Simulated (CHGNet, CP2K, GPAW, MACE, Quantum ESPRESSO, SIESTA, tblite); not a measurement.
# CP2K runs on Σ5 (001) twist boundary in Ge (77 atoms), part 2 of 4

Aim: run Σ5 (001) twist boundary in Ge (77 atoms) in CP2K and see how near its forces come to a plane-wave reference.

Program: CP2K 2026.2; the method stands at each step. Banners, paths, timers and routine set-up lines are dropped from the logs unmarked, and long logs keep their key lines alone; longer cuts are marked.

So far. Step 2 (PBE, DZVP-UZH, 350/50 Ry, diagonalisation): Forces lie 5.0 % from the reference's. Step 3 (PBE, TZVP-UZH, 350/50 Ry, diagonalisation): Against the first run (5.0 %), the force difference from the reference is 5.5 %, with 1309 basis functions against 1001: size alone doesn't set the difference here.

### Step 4. PBE, SZV-MOLOPT-SR, 350/50 Ry, diagonalisation

Method: Kohn-Sham DFT, PBE, GTH-PBE pseudopotentials, Gaussian and plane waves, SZV-MOLOPT-SR-GTH, diagonalisation.

Contents of input.inp:

```
&GLOBAL
  PROJECT cell
  RUN_TYPE ENERGY_FORCE
  PRINT_LEVEL LOW
&END GLOBAL
&FORCE_EVAL
  METHOD QS
  STRESS_TENSOR ANALYTICAL
  &DFT
    BASIS_SET_FILE_NAME BASIS_MOLOPT
    POTENTIAL_FILE_NAME GTH_POTENTIALS
    &MGRID
      CUTOFF 350
      REL_CUTOFF 50
    &END MGRID
    &QS
      EPS_DEFAULT 1.0E-12
    &END QS
    &SCF
      SCF_GUESS ATOMIC
      EPS_SCF 5.0E-06
      MAX_SCF 200
      ADDED_MOS 34
      &DIAGONALIZATION
        ALGORITHM STANDARD
      &END DIAGONALIZATION
      &SMEAR ON
        METHOD FERMI_DIRAC
        ELECTRONIC_TEMPERATURE [K] 580
      &END SMEAR
      &MIXING
        METHOD BROYDEN_MIXING
        ALPHA 0.15
        NBROYDEN 12
      &END MIXING
      &PRINT
        &RESTART OFF
        &END RESTART
      &END PRINT
    &END SCF
    &XC
      &XC_FUNCTIONAL PBE
      &END XC_FUNCTIONAL
    &END XC
    &PRINT
      &MULLIKEN ON
      &END MULLIKEN
      &HIRSHFELD ON
        SHAPE_FUNCTION DENSITY
      &END HIRSHFELD
      &MO ON
        EIGENVALUES T
        OCCUPATION_NUMBERS T
        MO_INDEX_RANGE 143 166
        &EACH
          QS_SCF 0
        &END EACH
        ADD_LAST NUMERIC
      &END MO
    &END PRINT
  &END DFT
  &SUBSYS
    &CELL
      A 8.94608 0.00000 0.00000
      B 0.00000 8.94608 0.00000
      C 0.00000 0.00000 22.56460
    &END CELL
    &TOPOLOGY
      COORD_FILE_NAME structure.xyz
      COORD_FILE_FORMAT XYZ
    &END TOPOLOGY
    &KIND Ge
      BASIS_SET SZV-MOLOPT-SR-GTH-q4
      POTENTIAL GTH-PBE-q4
    &END KIND
  &END SUBSYS
  &PRINT
    &FORCES ON
    &END FORCES
    &STRESS_TENSOR ON
    &END STRESS_TENSOR
  &END PRINT
&END FORCE_EVAL
```

Contents of structure.xyz:

```xyz
77

[... 77 atom lines left out: the same atoms as in the first run ...]
```

The run is started by

```bash
> OMP_NUM_THREADS=1 cp2k.psmp -i input.inp > output.txt
```

Numbers of over 12 decimals in the logs are rounded to 6 here.

The program printed:

```text
CP2K| version string:                                       CP2K version 2026.2
 CP2K| Input file name                                                 input.inp
 GLOBAL| Basis set file name                                        BASIS_MOLOPT
 GLOBAL| Potential file name                                      GTH_POTENTIALS
 GLOBAL| Run type                                                   ENERGY_FORCE
 GLOBAL| Total number of message passing processes                             1
 GLOBAL| Number of threads for this process                                    1
[... lines left out ...]
                        Smear method:                                FERMI_DIRAC
[... lines left out ...]
 Number of electrons:                                                        308
[... lines left out ...]
  Step     Update method    Convergence         Total energy    Change
[... lines left out ...]
  *** SCF run converged in    20 steps ***
[... lines left out ...]
  Fermi energy:                                                 0.213617
  Total energy:                                              -298.770188
  Total energy (extrapolated to T->0):                       -298.765282
[... lines left out ...]
 MO| E(Fermi):            0.213617 a.u.          5.812826 eV
[... lines left out ...]
     77       Ge     1       4.000          3.975                         0.025
  Total Charge                                                           -0.000
 !-----------------------------------------------------------------------------!
 ENERGY| Total FORCE_EVAL ( QS ) energy [hartree]           -298.770264
 FORCES| Atomic forces [hartree/bohr]
 FORCES|   Atom     x               y               z               |f|
 FORCES|      1  1.05068204E-02 -4.86403399E-03  1.11041142E-02   1.60422397E-02
 FORCES|      2 -1.02440846E-03 -5.14457224E-03  8.77900746E-03   1.02267790E-02
 FORCES|      3 -8.96561665E-03  1.70346343E-02 -1.22708372E-02   2.28283703E-02
[...]
FORCES|     76 -2.06906816E-05 -2.17068126E-02 -1.74389728E-02   2.78442797E-02
 FORCES|     77  9.15024686E-03  1.84080079E-02  3.41214453E-02   3.98353461E-02
 FORCES| Sum     1.50819412E-06  3.25907422E-06 -3.30646568E-06
 FORCES| Total atomic force                                       4.88148846E-06
 STRESS| Analytical stress tensor [bar]
 STRESS|                        x                   y                   z
 STRESS|      x        9.46535666987E+03  -6.46723427344E+03   1.43522558279E+04
 STRESS|      y       -6.46723427344E+03   8.37699153529E+03  -3.88568678421E+03
 STRESS|      z        1.43522558279E+04  -3.88568678421E+03   3.69218388768E+04
 STRESS| 1/3 Trace                                             1.82547290273E+04
```

Numbers from this run, and their distance from the reference:

| Quantity | Value |
| --- | --- |
| r.m.s. force component | 0.5461 eV/Å |
| r.m.s. difference of force components | 214.1 meV/Å |
| longest difference of force vectors | 975.5 meV/Å |
| force difference over r.m.s. force | 52.67 % |
| slope of forces against the reference's | 1.264 |
| correlation of force components | 0.9407 |
| pressure | 1.825 GPa |
| pressure difference | -3.458 GPa |

This is a coarse setting, run to see what it loses.

Against the first run (5.0 %), the force difference from the reference is 53 %, with 308 basis functions against 1001; this set comes with other potentials too, so the change isn't the basis's alone.

### Step 5. PBE, DZVP-MOLOPT (SR for Ge), 350/50 Ry, diagonalisation

Method: Kohn-Sham DFT, PBE, GTH-PBE pseudopotentials, Gaussian and plane waves, DZVP-MOLOPT-GTH, diagonalisation.

Changes to input.inp since step 4:

```diff
@@ -67,8 +67,32 @@
     &END CELL
-    &TOPOLOGY
-      COORD_FILE_NAME structure.xyz
-      COORD_FILE_FORMAT XYZ
-    &END TOPOLOGY
+    &COORD
+      SCALED
+      Ge 0.99609 0.98407 0.01230
+      Ge 0.19070 0.09108 0.07423
+      Ge 0.38016 0.19493 0.01400
+      Ge 0.59008 0.28977 0.07051
+      Ge 0.81243 0.35691 0.01107
+      Ge 0.99045 0.49460 0.07030
+      Ge 0.69021 0.09790 0.13416
+      Ge 0.88598 0.19801 0.19658
+      Ge 0.19639 0.59673 0.00998
+      Ge 0.39673 0.70238 0.06814
+      Ge 0.59514 0.82505 0.00478
+      Ge 0.78825 0.90205 0.07496
+      Ge 0.08575 0.29536 0.13293
+      Ge 0.28795 0.39745 0.19209
+      Ge 0.49183 0.49660 0.13162
+      Ge 0.68789 0.59774 0.19340
+      Ge 0.88646 0.69382 0.13316
+      Ge 0.08764 0.79693 0.19388
+      Ge 0.98553 0.99625 0.25512
+      Ge 0.18636 0.09722 0.31830
+[... 53 atom lines left out ...]
+      Ge 0.63674 0.42541 0.93500
+      Ge 0.74416 0.62188 0.87406
+      Ge 0.83539 0.81846 0.94238
+      Ge 0.13021 0.39544 0.88269
+    &END COORD
     &KIND Ge
-      BASIS_SET SZV-MOLOPT-SR-GTH-q4
+      BASIS_SET DZVP-MOLOPT-SR-GTH-q4
       POTENTIAL GTH-PBE-q4
```

The run is started by

```bash
> OMP_NUM_THREADS=2 cp2k.psmp -i input.inp > output.txt
```

The program printed:

```text
CP2K| version string:                                       CP2K version 2026.2
 CP2K| Input file name                                                 input.inp
 GLOBAL| Basis set file name                                        BASIS_MOLOPT
 GLOBAL| Potential file name                                      GTH_POTENTIALS
 GLOBAL| Run type                                                   ENERGY_FORCE
 GLOBAL| Total number of message passing processes                             1
 GLOBAL| Number of threads for this process                                    2
[... lines left out ...]
                        Smear method:                                FERMI_DIRAC
[... lines left out ...]
 Number of electrons:                                                        308
[... lines left out ...]
  Step     Update method    Convergence         Total energy    Change
[... lines left out ...]
  *** SCF run converged in    18 steps ***
[... lines left out ...]
  Fermi energy:                                                 0.154594
  Total energy:                                              -301.801411
  Total energy (extrapolated to T->0):                       -301.796456
[... lines left out ...]
 MO| E(Fermi):            0.154594 a.u.          4.206729 eV
[... lines left out ...]
     77       Ge     1       4.000          3.967                         0.033
  Total Charge                                                           -0.000
 !-----------------------------------------------------------------------------!
 ENERGY| Total FORCE_EVAL ( QS ) energy [hartree]           -301.801408
 FORCES| Atomic forces [hartree/bohr]
 FORCES|   Atom     x               y               z               |f|
 FORCES|      1  1.41687197E-02 -9.14242246E-03  2.69816224E-03   1.70767850E-02
 FORCES|      2 -4.33329412E-03 -1.29575667E-03  6.53495849E-03   7.94745908E-03
 FORCES|      3 -9.01511239E-03  1.85076911E-02 -1.27164171E-02   2.41973996E-02
[...]
FORCES|     76  2.65796582E-03 -2.06870059E-02 -4.16239008E-03   2.12683447E-02
 FORCES|     77  8.12747806E-03  1.43537950E-02  2.52209555E-02   3.01360901E-02
 FORCES| Sum    -3.50016480E-07  1.23729117E-07 -1.21657873E-06
 FORCES| Total atomic force                                       1.27196078E-06
 STRESS| Analytical stress tensor [bar]
 STRESS|                        x                   y                   z
 STRESS|      x        6.28281458798E+04   1.76013156158E+03   9.06769324219E+03
 STRESS|      y        1.76013156158E+03   5.53711771292E+04  -3.45728505320E+03
 STRESS|      z        9.06769324219E+03  -3.45728505320E+03   6.77502393055E+04
 STRESS| 1/3 Trace                                             6.19831874382E+04
```

Numbers from this run, and their distance from the reference:

```
r.m.s. force component                  : 0.4199 eV/Å
r.m.s. difference of force components   : 25.25 meV/Å
longest difference of force vectors     : 117.2 meV/Å
force difference over r.m.s. force      : 6.211 %
slope of forces against the reference's : 1.032
correlation of force components         : 0.9987
pressure                                : 6.198 GPa
pressure difference                     : 0.9153 GPa
```

Against the first run (5.0 %), the force difference from the reference is 6.2 %, with 1001 basis functions against 1001; this set comes with other potentials too, so the change isn't the basis's alone.

### Step 6. PBE+D3, DZVP-UZH, 350/50 Ry, diagonalisation

Method: Kohn-Sham DFT, PBE+D3, GTH-PBE pseudopotentials, Gaussian and plane waves, DZVP-MOLOPT (UZH set), diagonalisation.

Changes to input.inp since step 5:

```diff
@@ -9,4 +9,4 @@
   &DFT
-    BASIS_SET_FILE_NAME BASIS_MOLOPT
-    POTENTIAL_FILE_NAME GTH_POTENTIALS
+    BASIS_SET_FILE_NAME BASIS_MOLOPT_UZH
+    POTENTIAL_FILE_NAME POTENTIAL_UZH
     &MGRID
@@ -43,2 +43,10 @@
       &END XC_FUNCTIONAL
+      &VDW_POTENTIAL
+        POTENTIAL_TYPE PAIR_POTENTIAL
+        &PAIR_POTENTIAL
+          TYPE DFTD3
+          PARAMETER_FILE_NAME dftd3.dat
+          REFERENCE_FUNCTIONAL PBE
+        &END PAIR_POTENTIAL
+      &END VDW_POTENTIAL
     &END XC
@@ -68,3 +76,2 @@
     &COORD
-      SCALED
 [... 77 atom lines left out: the same atoms as in the first run ...]
@@ -72,3 +79,3 @@
     &KIND Ge
-      BASIS_SET DZVP-MOLOPT-SR-GTH-q4
+      BASIS_SET DZVP-MOLOPT-PBE-GTH-q4
       POTENTIAL GTH-PBE-q4
```

The program printed:

```text
CP2K| version string:                                       CP2K version 2026.2
 CP2K| Input file name                                                 input.inp
 GLOBAL| Basis set file name                                    BASIS_MOLOPT_UZH
 GLOBAL| Potential file name                                       POTENTIAL_UZH
 GLOBAL| Run type                                                   ENERGY_FORCE
 GLOBAL| Total number of message passing processes                             1
 GLOBAL| Number of threads for this process                                    2
 TOTAL NUMBERS AND MAXIMUM NUMBERS
  Total number of            - Atomic kinds:                                   1
                             - Atoms:                                         77
[... lines left out ...]
                        Smear method:                                FERMI_DIRAC
[... lines left out ...]
 Number of electrons:                                                        308
[... lines left out ...]
  Step     Update method    Convergence         Total energy    Change
[... lines left out ...]
  *** SCF run converged in    18 steps ***
[... lines left out ...]
  Fermi energy:                                                 0.153629
  Total energy:                                              -302.318353
  Total energy (extrapolated to T->0):                       -302.313392
[... lines left out ...]
 MO| E(Fermi):            0.153629 a.u.          4.180449 eV
[... lines left out ...]
 !-----------------------------------------------------------------------------!
 !-----------------------------------------------------------------------------!
                           Hirshfeld Charges
  #Atom  Element  Kind  Ref Charge     Population                    Net charge
      1       Ge     1       4.000          4.013                        -0.013
      2       Ge     1       4.000          4.023                        -0.023
      3       Ge     1       4.000          4.020                        -0.020
[...]
76       Ge     1       4.000          3.971                         0.029
     77       Ge     1       4.000          3.966                         0.034
  Total Charge                                                           -0.000
 !-----------------------------------------------------------------------------!
 ENERGY| Total FORCE_EVAL ( QS ) energy [hartree]           -302.318372
 FORCES| Atomic forces [hartree/bohr]
 FORCES|   Atom     x               y               z               |f|
 FORCES|      1  1.38189580E-02 -8.91176450E-03  1.82584793E-03   1.65443908E-02
 FORCES|      2 -4.48967645E-03 -1.43837678E-03  6.40756852E-03   7.95506485E-03
 FORCES|      3 -9.08385335E-03  1.77956949E-02 -1.22593094E-02   2.34412844E-02
[...]
FORCES|     76  2.89980667E-03 -2.03502084E-02 -3.68026666E-03   2.08826297E-02
 FORCES|     77  8.16800457E-03  1.41214493E-02  2.46936711E-02   2.95957602E-02
 FORCES| Sum     5.96895140E-08 -1.85167430E-07 -1.14777249E-06
 FORCES| Total atomic force                                       1.16414411E-06
 STRESS| Analytical stress tensor [bar]
 STRESS|                        x                   y                   z
 STRESS|      x        5.29429829778E+04   1.91707530139E+03   9.28110604194E+03
 STRESS|      y        1.91707530139E+03   4.60010907073E+04  -3.61651249225E+03
 STRESS|      z        9.28110604194E+03  -3.61651249225E+03   5.83303835783E+04
 STRESS| 1/3 Trace                                             5.24248190878E+04
```

Compared with the plane-wave run:

```
r.m.s. force component                  : 0.4164 eV/Å
r.m.s. difference of force components   : 26.82 meV/Å
longest difference of force vectors     : 161.1 meV/Å
force difference over r.m.s. force      : 6.598 %
slope of forces against the reference's : 1.023
correlation of force components         : 0.9982
pressure                                : 5.242 GPa
pressure difference                     : -0.0405 GPa
```

Against the first run (5.0 %), the force difference from the reference is 6.6 %; the model has changed, so this is no error of the program alone.

### Step 7. PBE, DZVP-UZH, 175/50 Ry, diagonalisation

Method: Kohn-Sham DFT, PBE, GTH-PBE pseudopotentials, Gaussian and plane waves, DZVP-MOLOPT (UZH set), diagonalisation.

Changes to input.inp since step 6:

```diff
@@ -12,3 +12,3 @@
     &MGRID
-      CUTOFF 350
+      CUTOFF 175
       REL_CUTOFF 50
@@ -43,10 +43,2 @@
       &END XC_FUNCTIONAL
-      &VDW_POTENTIAL
-        POTENTIAL_TYPE PAIR_POTENTIAL
-        &PAIR_POTENTIAL
-          TYPE DFTD3
-          PARAMETER_FILE_NAME dftd3.dat
-          REFERENCE_FUNCTIONAL PBE
-        &END PAIR_POTENTIAL
-      &END VDW_POTENTIAL
     &END XC
@@ -76,2 +68,3 @@
     &COORD
+      SCALED
 [... 77 atom lines left out: the same atoms as in the first run ...]
```

The program printed:

```text
CP2K| version string:                                       CP2K version 2026.2
 CP2K| Input file name                                                 input.inp
 GLOBAL| Basis set file name                                    BASIS_MOLOPT_UZH
 GLOBAL| Potential file name                                       POTENTIAL_UZH
[... lines left out ...]
 Number of electrons:                                                        308
[... lines left out ...]
  Step     Update method    Convergence         Total energy    Change
[... lines left out ...]
  *** SCF run converged in    18 steps ***
[... lines left out ...]
  Fermi energy:                                                 0.153629
  Total energy:                                              -301.836291
  Total energy (extrapolated to T->0):                       -301.831330
[... lines left out ...]
 MO| E(Fermi):            0.153629 a.u.          4.180449 eV
[... lines left out ...]
 ENERGY| Total FORCE_EVAL ( QS ) energy [hartree]           -301.836310
[... lines left out ...]
 FORCES|      1  1.39191333E-02 -8.97461255E-03  2.32143573E-03   1.67234867E-02
 FORCES|      2 -4.36231062E-03 -1.31205201E-03  6.56713326E-03   7.99240100E-03
 FORCES|      3 -8.86872992E-03  1.81321603E-02 -1.24117821E-02   2.36956102E-02
[...]
FORCES|     76  2.77444195E-03 -2.05345811E-02 -3.94567613E-03   2.10934803E-02
 FORCES|     77  7.95872706E-03  1.39886004E-02  2.46811680E-02   2.94649339E-02
 FORCES| Sum    -3.80836796E-05 -1.54939456E-06  1.70360170E-06
 FORCES| Total atomic force                                       3.81532375E-05
 STRESS| Analytical stress tensor [bar]
 STRESS|                        x                   y                   z
 STRESS|      x        6.07724318677E+04   1.64415346393E+03   9.22426059693E+03
 STRESS|      y        1.64415346393E+03   5.37014721365E+04  -3.48062565543E+03
 STRESS|      z        9.22426059693E+03  -3.48062565543E+03   6.58103416204E+04
 STRESS| 1/3 Trace                                             6.00947485415E+04
```

Compared with the plane-wave run:

```yaml
r_m_s_force_component: 0.4166 eV/Å
r_m_s_difference_of_force_components: 20.19 meV/Å
longest_difference_of_force_vectors: 98.96 meV/Å
force_difference_over_r_m_s_force: 4.968 %
slope_of_forces_against_the_reference_s: 1.024
correlation_of_force_components: 0.9991
pressure: 6.01 GPa
pressure_difference: 0.7265 GPa
energy_less_the_same_level_run_s: -0.0001 meV/atom
r_m_s_force_difference_from_the_same_level_run: 0.186 meV/Å
```

This is a coarse setting, run to see what it loses.

Against the first run (5.0 %), the force difference from the reference is 5.0 %: the change moves forces by 0.19 meV/Å r.m.s., so most of the difference comes from elsewhere.

[end of part 2 of 4]

[Also dropped from logs without a mark: logging warnings of Python, and SIESTA's first energy breakdown and zero terms.]

[Logs are printed without paths, hosts, clocks, repeated set-up lines and the standing remarks that a program may print on its own settings, such as how far it seeks lower states.]

[Hosts, paths, dates, database ids (printed as entryN), source tags and the programs' standing remarks are cut or masked in the printed files.]

[This study's Quantum ESPRESSO runs used version 7.5.]
